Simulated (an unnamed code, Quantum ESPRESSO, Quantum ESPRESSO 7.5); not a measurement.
## Band edges of 1T-SbSBr, 1 layer under strain

Aim: band edges, gap and stiffness of 1T-SbSBr, 1 layer under biaxial strain.

Calculated with Quantum ESPRESSO 7.5; plane-wave DFT, PBE, GBRV ultrasoft pseudopotentials (geometry by the unnamed code with PAW datasets; geometry under PBE).

**1. Set-up**

The cell holds 3 atoms: 1 Br, 1 Sb and 1 S. Cell: a = 4.056 Å, b = 4.056 Å, c = 17.802 Å, α = 90.0°, β = 90.0°, γ = 120.0°. It derives from SbSBr. Vacuum lies along c.

This sheet is a model structure: its symmetry is held, and its stability is not tested here.

**2. Relaxation with the unnamed code**

A relaxation in the unnamed code fixes the structure of this slab for the runs on it.

Contents of input.yaml:

```yaml
crystal:
  lattice:
    - [4.05625, 0.0, 0.0]
    - [-2.028125, 3.5128155441, 0.0]
    - [0.0, 0.0, 17.8017541666]
  atoms:
    - { symbol: Br, position: [0.6666666667, 0.3333333333, 0.4213067954] }
    - { symbol: Sb, position: [0.0, 0.0, 0.5106974926] }
    - { symbol: S, position: [0.3333333333, 0.6666666667, 0.5786932046] }
kpoints:
  mp_grid: { grid: [12, 12, 1] }
hamiltonian:
  xc: pbe
scf:
  occupations: { method: fermi_dirac, width: 0.05 }
  convergence: { dr2_threshold: 1.0e-08 }
efield:
  axis: 3
  dipole_correction: true
  ramp_position: 0.97
  ramp_width: 0.04
relax:
  f_tol: 0.01
  cell: { fix: [c, alpha, beta] }
output:
  write_potential: true
  write_density: true
  volumetric_format: npy
```

Launch:

```sh
dft run input.yaml --threads 2 --pin off --max-ram 4096MiB --backend cpu --events-out ev --progress --plain --runs-dir out
```

Numbers of over 12 decimals in the logs are rounded to 6 here.

What it wrote:

```text
Warning: relax.cell: scf.convergence.dr2_threshold = 1e-8 eV is looser than the 3e-10 eV advised for a relaxation that steers and ends on the stress (1e-10 eV for each atom of the cell: 3). What an SCF threshold leaves in a stress goes as its square root, and in the free energy as the threshold itself, and one threshold admits the most on a small cell: [figures from the program's tests cut] Set scf.convergence.dr2_threshold to 3e-10 eV or tighter. The threshold is an SCF's pass mark: one that does not reach it within its budget of iterations ends unconverged, or closes short of it on a stop that the run arms, and scf.convergence.dr2_threshold's page says what that costs each kind of run
Engine: dft, x86_64-unknown-linux-gnu
Pseudopotentials: kind: paw
Pseudopotential: Br, paw, valence charge 7, recommended cutoff 420 eV (normal), Br.paw
Pseudopotential: Sb, paw, valence charge 15, recommended cutoff 420 eV (normal), Sb.paw
Pseudopotential: S, paw, valence charge 6, recommended cutoff 420 eV (normal), S.paw
Functional definition: PBE
  parameter kappa = 0.804
  parameter beta = 0.066725
  exchange = pbe_x(kappa = kappa, mu = beta*pi^2/3)
  correlation = pbe_c(beta = beta)
Crystal: 3 atoms, lattice volume = 253.655 Å³
Basis set: ecut = 420 eV, 4931 PW (Γ), exchange–correlation on 60×60×240 points (8 copies of the dense FFT grid, shifted against one another)
Bands: 18, of which v1, the nominal top of the filled ones, is band 14 counted from 1 (13 counted from 0)
Symmetry: 6 space group operations
Space group: P3m1 (ITA 156), of the structure as read, at distance tolerance 6.3e-5 Å
k-points: 19 of 144 (time reversal used)
Non-local potential: Br, projectors of the file, l = 0: 2, l = 1: 2, l = 2: 2
Non-local potential: Sb, projectors of the file, l = 0: 2, l = 1: 2, l = 2: 2, l = 3: 2
Non-local potential: S, projectors of the file, l = 0: 2, l = 1: 2, l = 2: 2
PAW form: soft (Blöchl's): semilocal exchange-correlation on the pseudo side does not see the compensation charge
PAW one-centre angular grid: Br, 110 points (default); XC on 64 Gauss nodes
PAW one-centre angular grid: Sb, 590 points (default); XC on 64 Gauss nodes
PAW one-centre angular grid: S, 110 points (default); XC on 64 Gauss nodes
Initial density: superposition of atomic densities (neutral atoms: chi_scale 0, normalization atom), corrected by the library's trained network
Initial wavefunctions: pseudopotential atomic-orbital guess
Functional: x = pbe(κ = 0.804, μ = 0.219515), c = pbe(β = 0.066725)
SCF iter   1: F=—  HF=-10170.595715 eV  |F-HF|=—  |Δ(HF+E_count)|=         —  Δρ=1.16e-3  dr2=1.25e-2  ethr=1.77e-3  p=-0.017 e·Å  D=-1.19e-2 V/Å  ΔV_dip=0.21 eV  dr2_dipole=2.94e-4  V_vac-E_F(+/−)=5.26/5.05 eV  ⟨swp⟩=8.6  Hψ=2237  notcnv=0
efield: sawtooth ramp at fractional position 0.9700 (set: `efield.ramp_position`, or a place that a band, a saddle search or an elastic batch's reference lends), width 0.0400; the density the first Hamiltonian is built on has a dipole p = -0.017 e·Å; the dipole correction subtracts the counter field D = -1.19e-2 V/Å, which shifts the + side's vacuum level by +0.21 eV against the − side's; the planar-averaged density in the ramp window peaks in size at 1.8e-5 e/Å³
preconditioner: auto → Resta (q_TF=auto, 1.890 Å⁻¹)  ε∞=2.0  [insulator: Δε(μ)=0.727 eV  Ē_g=9.715 eV  σ=0.050 eV  W_gap=1.00  n_scr=28 (ndim 8)  ℏωp=9.9 eV  f_vac=0.650  D(μ)=0.00/eV (n_scr^D=0)  ε∞_Penn≈2.0  vacuum switching on, ρ_ref=6.8e-3 e/Å³]
SCF iter   2: F=—  HF=-10170.594523 eV  |F-HF|=—  |Δ(HF+E_count)|=   1.19e-3  Δρ=5.98e-4  dr2=1.46e-3  ethr=4.47e-5  p=-0.029 e·Å  D=-2.04e-2 V/Å  ΔV_dip=0.36 eV  dr2_dipole=7.31e-5  V_vac-E_F(+/−)=5.50/5.14 eV  ⟨swp⟩=2.7  Hψ=829  notcnv=0
SCF iter   3: F=—  HF=-10170.594855 eV  |F-HF|=—  |Δ(HF+E_count)|=   3.32e-4  Δρ=2.69e-4  dr2=3.88e-4  ethr=5.21e-6  p=-0.035 e·Å  D=-2.49e-2 V/Å  ΔV_dip=0.44 eV  dr2_dipole=8.98e-9  V_vac-E_F(+/−)=5.59/5.15 eV  ⟨swp⟩=2.5  Hψ=491  notcnv=0
SCF iter   4: F=—  HF=-10170.595242 eV  |F-HF|=—  |Δ(HF+E_count)|=   3.87e-4  Δρ=1.79e-4  dr2=5.52e-4  ethr=1.39e-6  p=-0.036 e·Å  D=-2.59e-2 V/Å  ΔV_dip=0.46 eV  dr2_dipole=1.42e-4  V_vac-E_F(+/−)=5.66/5.20 eV  ⟨swp⟩=3.4  Hψ=763  notcnv=0
SCF iter   5: F=—  HF=-10170.595176 eV  |F-HF|=—  |Δ(HF+E_count)|=   6.53e-5  Δρ=7.25e-5  dr2=5.67e-5  ethr=1.39e-6  p=-0.039 e·Å  D=-2.80e-2 V/Å  ΔV_dip=0.50 eV  dr2_dipole=1.15e-5  V_vac-E_F(+/−)=5.68/5.18 eV  ⟨swp⟩=1.9  Hψ=390  notcnv=0
SCF iter   6: F=—  HF=-10170.595137 eV  |F-HF|=—  |Δ(HF+E_count)|=   3.96e-5  Δρ=2.57e-5  dr2=2.67e-6  ethr=2.03e-7  p=-0.039 e·Å  D=-2.77e-2 V/Å  ΔV_dip=0.49 eV  dr2_dipole=2.43e-7  V_vac-E_F(+/−)=5.68/5.19 eV  ⟨swp⟩=1.0  Hψ=342  notcnv=0
SCF iter   7: F=—  HF=-10170.595154 eV  |F-HF|=—  |Δ(HF+E_count)|=   1.69e-5  Δρ=6.25e-6  dr2=1.35e-7  ethr=9.53e-9  p=-0.039 e·Å  D=-2.76e-2 V/Å  ΔV_dip=0.49 eV  dr2_dipole=3.16e-9  V_vac-E_F(+/−)=5.69/5.19 eV  ⟨swp⟩=2.6  Hψ=566  notcnv=0
SCF iter   8: F=—  HF=-10170.595154 eV  |F-HF|=—  |Δ(HF+E_count)|=   1.93e-7  Δρ=1.81e-6  dr2=1.26e-8  ethr=4.81e-10  p=-0.039 e·Å  D=-2.76e-2 V/Å  ΔV_dip=0.49 eV  dr2_dipole=1.34e-10  V_vac-E_F(+/−)=5.69/5.19 eV  ⟨swp⟩=2.2  Hψ=598  notcnv=0
SCF iter   9: F=-10170.595154 eV  HF=-10170.595154 eV  |F-HF|=3.31e-10  |Δ(HF+E_count)|=   1.95e-8  Δρ=3.56e-7  dr2=3.67e-10  ethr=3.57e-11  p=-0.039 e·Å  D=-2.76e-2 V/Å  ΔV_dip=0.49 eV  dr2_dipole=1.46e-12  V_vac-E_F(+/−)=5.69/5.19 eV  ⟨swp⟩=9.5  Hψ=2243  notcnv=0
SCF 1 converged in 9 iterations: F = -10170.595154 eV  dr2 = 3.67e-10
  greatest PAW one-centre occupation: 0.996 electrons in one spin orbital (limit 2), on the Sb atom at site 1 (counted from 0), in its partial waves of l = 2
relax step   1: F+E_penalty+E_count = -10170.59515386 eV  Δ(F+E_penalty+E_count) = +0.000e0 eV  max|allowed force component| = 1.708e0 eV/Å  Δτ_max = 0.0000 Å  P = +1.879 GPa  Ω = 253.655 Å³  fix = [c, alpha, beta]  reactions: c +2.434 GPa  (9 SCF iters, accepted)
Crystal: 3 atoms, lattice volume = 256.174 Å³
Basis set: ecut = 420 eV, 4991 PW (Γ), exchange–correlation on 60×60×240 points (8 copies of the dense FFT grid, shifted against one another)
Initial density: handed on by an earlier stage of this run
Initial wavefunctions: those handed on with the density
iter 1 solved again at ethr=9.17e-4 eV; its pass at ethr=3.10e-3 eV (dr2=2.57e-1 eV) is discarded
[...]
relax step   5: F+E_penalty+E_count = -10170.92562484 eV  Δ(F+E_penalty+E_count) = -2.651e-3 eV  max|allowed force component| = 1.968e-2 eV/Å  Δτ_max = 0.0175 Å  P = -0.004 GPa  Ω = 245.480 Å³  energy of the carried Pulay correction = +3.445e-4 eV  fix = [c, alpha, beta]  reactions: c -0.012 GPa  (8 SCF iters, accepted)
[...]
relax step   6: F+E_penalty+E_count = -10170.92563797 eV  Δ(F+E_penalty+E_count) = -1.313e-5 eV  max|allowed force component| = 1.049e-2 eV/Å  Δτ_max = 0.0029 Å  P = +0.009 GPa  Ω = 245.481 Å³  energy of the carried Pulay correction = +3.444e-4 eV  fix = [c, alpha, beta]  reactions: c +0.012 GPa  (6 SCF iters, accepted)
[...]
relax step   7: F+E_penalty+E_count = -10170.92564604 eV  Δ(F+E_penalty+E_count) = -8.066e-6 eV  max|allowed force component| = 1.470e-4 eV/Å  Δτ_max = 0.0011 Å  P = -0.000 GPa  Ω = 245.539 Å³  energy of the carried Pulay correction = +3.419e-4 eV  fix = [c, alpha, beta]  reactions: c -0.000 GPa  (5 SCF iters, accepted)
Basis set: ecut = 420 eV, 4823 PW (Γ), exchange–correlation on 54×54×240 points (8 copies of the dense FFT grid, shifted against one another)
Initial wavefunctions: pseudopotential atomic-orbital guess (no wavefunctions were taken with the density)
iter 1 solved again at ethr=3.31e-6 eV; its pass at ethr=3.10e-3 eV (dr2=9.28e-4 eV) is discarded
SCF iter   1: F=—  HF=-10170.925271 eV  |F-HF|=—  |Δ(HF+E_count)|=         —  Δρ=1.35e-5  dr2=6.78e-8  ethr=3.31e-6  p=0.008 e·Å  D=6.20e-3 V/Å  ΔV_dip=-0.11 eV  dr2_dipole=2.18e-9  V_vac-E_F(+/−)=5.41/5.52 eV  ⟨swp⟩=3.0  Hψ=3152  notcnv=0
efield: sawtooth ramp at fractional position 0.9700 (set: `efield.ramp_position`, or a place that a band, a saddle search or an elastic batch's reference lends), width 0.0400; the density the first Hamiltonian is built on has a dipole p = 0.008 e·Å; the dipole correction subtracts the counter field D = 6.20e-3 V/Å, which shifts the + side's vacuum level by -0.11 eV against the − side's; the planar-averaged density in the ramp window peaks in size at 7.1e-8 e/Å³
eigensolver tolerance schedule: the retry pair's looser diagonalisation over-reported the residual by 13678.01 of it (diagonalisation noise at an unbounded share of the residual, at the tolerance the schedule requests for it); recorded, not acted on — ethr = c·dr2/N_el stays at c = 1.0e-1
preconditioner: auto → Resta (q_TF=auto, 1.900 Å⁻¹)  ε∞=2.2  [insulator: Δε(μ)=1.409 eV  Ē_g=9.184 eV  σ=0.050 eV  W_gap=1.00  n_scr=28 (ndim 8)  ℏωp=10.1 eV  f_vac=0.623  D(μ)=0.00/eV (n_scr^D=0)  ε∞_Penn≈2.2  vacuum switching on, ρ_ref=6.1e-3 e/Å³]
SCF iter   2: F=—  HF=-10170.925311 eV  |F-HF|=—  |Δ(HF+E_count)|=   3.96e-5  Δρ=8.09e-6  dr2=1.08e-7  ethr=2.42e-10  p=0.008 e·Å  D=6.21e-3 V/Å  ΔV_dip=-0.11 eV  dr2_dipole=2.56e-8  V_vac-E_F(+/−)=5.41/5.52 eV  ⟨swp⟩=4.1  Hψ=1013  notcnv=0
SCF iter   3: F=—  HF=-10170.925311 eV  |F-HF|=—  |Δ(HF+E_count)|=   3.96e-8  Δρ=5.24e-6  dr2=1.02e-7  ethr=2.42e-10  p=0.008 e·Å  D=6.18e-3 V/Å  ΔV_dip=-0.11 eV  dr2_dipole=2.57e-8  V_vac-E_F(+/−)=5.41/5.52 eV  ⟨swp⟩=2.4  Hψ=500  notcnv=0
SCF iter   4: F=-10170.925311 eV  HF=-10170.925311 eV  |F-HF|=6.55e-10  |Δ(HF+E_count)|=   1.73e-8  Δρ=9.52e-7  dr2=1.05e-9  ethr=3.57e-11  p=0.008 e·Å  D=6.19e-3 V/Å  ΔV_dip=-0.11 eV  dr2_dipole=1.03e-10  V_vac-E_F(+/−)=5.41/5.52 eV  ⟨swp⟩=9.4  Hψ=2762  notcnv=0
SCF 8 converged in 4 iterations: F = -10170.925311 eV  dr2 = 1.05e-9
relax step   8: F+E_penalty+E_count = -10170.92531102 eV  Δ(F+E_penalty+E_count) = +3.350e-4 eV  max|allowed force component| = 6.828e-5 eV/Å  Δτ_max = 0.0000 Å  P = -0.000 GPa  Ω = 245.539 Å³  fix = [c, alpha, beta]  reactions: c -0.000 GPa  stress off target by 1.44e-4 GPa on what of the cell is left free  SCF on the basis re-selected at this cell (its energy is not comparable with the rows above)  (4 SCF iters)
basis re-selected at this cell: Δ(F+E_penalty+E_count) = +3.350e-4 eV, ΔP = +0.000 GPa vs the last step (what re-selecting the basis moved, of the pressure what is left beyond the Pulay correction that the steps carried, after the strain that the cell walked since its last selection, with what the two solves' SCF thresholds leave and, on support functions, any second-order correction that the steps lacked; it is no measure of the basis error at this ecutwfc). The dense FFT grid was sized anew with the basis: this SCF ran on 27×27×120 points, the steps before it on 30×30×120, so part of this shift can come from that change (see relax.cell in the input reference). [rest of the remark cut]
WARN: The output density's exchange-correlation potential varies sharply where the density is thin. Do not read a vacuum level from v_tot or v_xc, or from such a field of the output density. On a cell that repeats whose density bears no net charge and no dipole along the vacuum's axis use v_es (v_loc + v_h of the components); under efield.dipole_correction with no amplitude use v_es + v_field, which holds any externa [...]
SCF converged after 4 iterations
Free energy (F): -10170.925311 eV
Harris-Foulkes:  -10170.925311 eV  (|F-HF|=6.55e-10)
Internal energy: -10170.925311 eV  (E = F + TS)
E sigma→0 (E₀):  -10170.925311 eV
Entropy (-TS):   -0.000000 eV (-0.000 meV/atom)
Fermi energy:    -1.493400 eV
Dipole field:    D = 0.006204 V/Å  (p = 0.008418 e·Å, saw-weighted, corrected)
Work function:   Φ+ = 5.4077 eV   Φ− = 5.5182 eV
Levels:          The Fermi level and band energies are counted from a zero that moves with the ramp; work functions are not
--- Per-component energies (eV) ---
  E_band       = -448.836909
  E_kinetic    = 443.168396
  E_local      = -10728.607578  (includes V_loc(G=0)·N_el)
  E_nonlocal   = 459.335177
  E_hartree    = 5084.199671
  E_xc         = -498.452111
  E_vxc        = -284.899427  (∫ρ·V_xc dr)
  E_paw        = -7419.664552  (= ΣΔE_a)
  E_vpaw       = -506.191488  (= ΣTr[D̂ρ^β])
  E_aug_tail   = -0.000000  (compensation charges beyond the density's cutoff)
  E_efield     = 0.000026  (sawtooth field / dipole correction)
  E_vefield    = -0.041360  (∫n·V_field dr)
  E_ewald      = 2489.095661
  E_smearing   = -0.000000  (= −TS)
  E_closure    = 0.000000  (closes the sum)
  Σ components = -10170.925311   (vs F -10170.925311, Δ=0.00e0)
--- Forces (eV/Å), atoms counted from 1 ---
  atom   1  Br     0.00000000     0.00000000     0.00003018
  atom   2  Sb     0.00000000     0.00000000     0.00003728
  atom   3  S      0.00000000     0.00000000    -0.00006869
  max |Σ_I F_I| component: 1.24e-6 eV/Å
--- Stress (GPa, compression-positive) ---
       -0.000144      -0.000000       0.000000
        0.000000      -0.000144       0.000000
        0.000000       0.000000      -0.000121
  P = ⅓ Tr σ = -0.0001 GPa (-0.001 kbar)
--- Band table (eV; the first three rows and the last of 19) ---
  k-point 0: bands = [... 10 lower, -4.0362, -3.5418, -3.5418, -2.7753, -0.8683, 0.2926, 0.2926, 3.4210]
  k-point 1: bands = [... 10 lower, -4.1028, -3.7542, -3.5154, -2.5092, -0.6142, 0.2714, 0.4074, 3.5326]
  k-point 2: bands = [... 10 lower, -4.3743, -3.9456, -3.5160, -2.2899, -0.3126, 0.5722, 0.6871, 3.7389]
  k-point 18: bands = [... 10 lower, -5.8111, -4.1133, -3.8874, -2.5452, 1.0213, 1.3143, 1.7662, 5.1900]
--- Relaxed structure (7 steps of the walk, 7 accepted, 1 SCFs on fresh bases) ---
  F+E_penalty+E_count = -10170.92531102 eV   max|allowed force component| = 6.828e-5 eV/Å   (the final SCF, on the basis selected at the relaxed cell)
  cell:  # Å, volume = 245.5391 Å³
    - [3.990833, 0, 0]
    - [-1.995417, 3.456163, 0]
    - [0, 0, 17.8017541666]
  atoms:
    - { symbol: Br, position: [0.666667, 0.333333, 0.405264] }
    - { symbol: Sb, position: [1.05567394584128e-18, 0, 0.513947] }
    - { symbol: S, position: [0.333333, 0.666667, 0.591486] }
```

It took 9.4 s on 2 threads of AMD EPYC 9R45, shared host; peak memory 0.55 GiB.

Step by step:

```
step  energy less that of the first step (eV)  largest force component (eV/Å)  pressure (GPa)  volume (Å³)
   1                                   0.0000                          1.7079            1.88       253.65
   2                                  -0.2993                          0.2757            0.06       256.17
   3                                  -0.3104                          0.2778           -0.34       255.43
   4                                  -0.3278                          0.0323           -0.14       249.39
   5                                  -0.3305                          0.0197            0.00       245.48
   6                                  -0.3305                          0.0105            0.01       245.48
   7                                  -0.3305                          0.0001            0.00       245.54
  8*                                  -0.3302                          0.0001            0.00       245.54
```

Relaxation steps marked * repeat the geometry before them on a plane-wave basis chosen anew for their cell, so energy and pressure can jump there.

```
cell as run  before  after  change
      a (Å)   4.056  3.991  -1.6 %
      b (Å)   4.056  3.991  -1.6 %
```

The atoms that moved most (Å, along periodic axes as changes of fractional coordinates times the final cell, across vacuum about the mean position):

```
atom     dx     dy      dz  length
 Br1  0.000  0.000  -0.286   0.286
  S3  0.000  0.000   0.228   0.228
 Sb2  0.000  0.000   0.058   0.058
```

Final coordinates:

```cif
data_structure
_symmetry_space_group_name_H-M 'P 1'
_symmetry_Int_Tables_number 1
_cell_length_a 3.9908
_cell_length_b 3.9908
_cell_length_c 17.8018
_cell_angle_alpha 90.000
_cell_angle_beta 90.000
_cell_angle_gamma 120.000
_cell_volume 245.54
loop_
_atom_site_label
_atom_site_type_symbol
_atom_site_fract_x
_atom_site_fract_y
_atom_site_fract_z
_atom_site_occupancy
Br1 Br 0.66667 0.33333 0.40526 1
Sb2 Sb 0.00000 0.00000 0.51395 1
S3 S 0.33333 0.66667 0.59149 1
```

Numbers from this step:

| Property | Result |
| --- | --- |
| free energy | -10170.9253 eV |
| Fermi energy | -1.493 eV |
| gap by band count | 1.409 eV |
| symmetry operations | 6 |
| dipole along the normal | 0.008418 e·Å |
| vacuum level at the upper face over a Fermi level inside the gap | 5.408 eV |
| vacuum level at the lower face over a Fermi level inside the gap | 5.518 eV |

(Part 1 of 2 ends here.)

[Logs are printed without paths, hosts, clocks, repeated set-up lines and the standing remarks that a program may print on its own settings, such as how far it seeks lower states.]

[Hosts, paths, dates, database ids (printed as entryN), source tags and the programs' standing remarks are cut or masked in the printed files.]

[Maps of the electrostatic potential energy from the unnamed code leave out the sawtooth potential of an applied field or a dipole correction, so their vacuum need not be flat; planar profiles and work functions include it.]
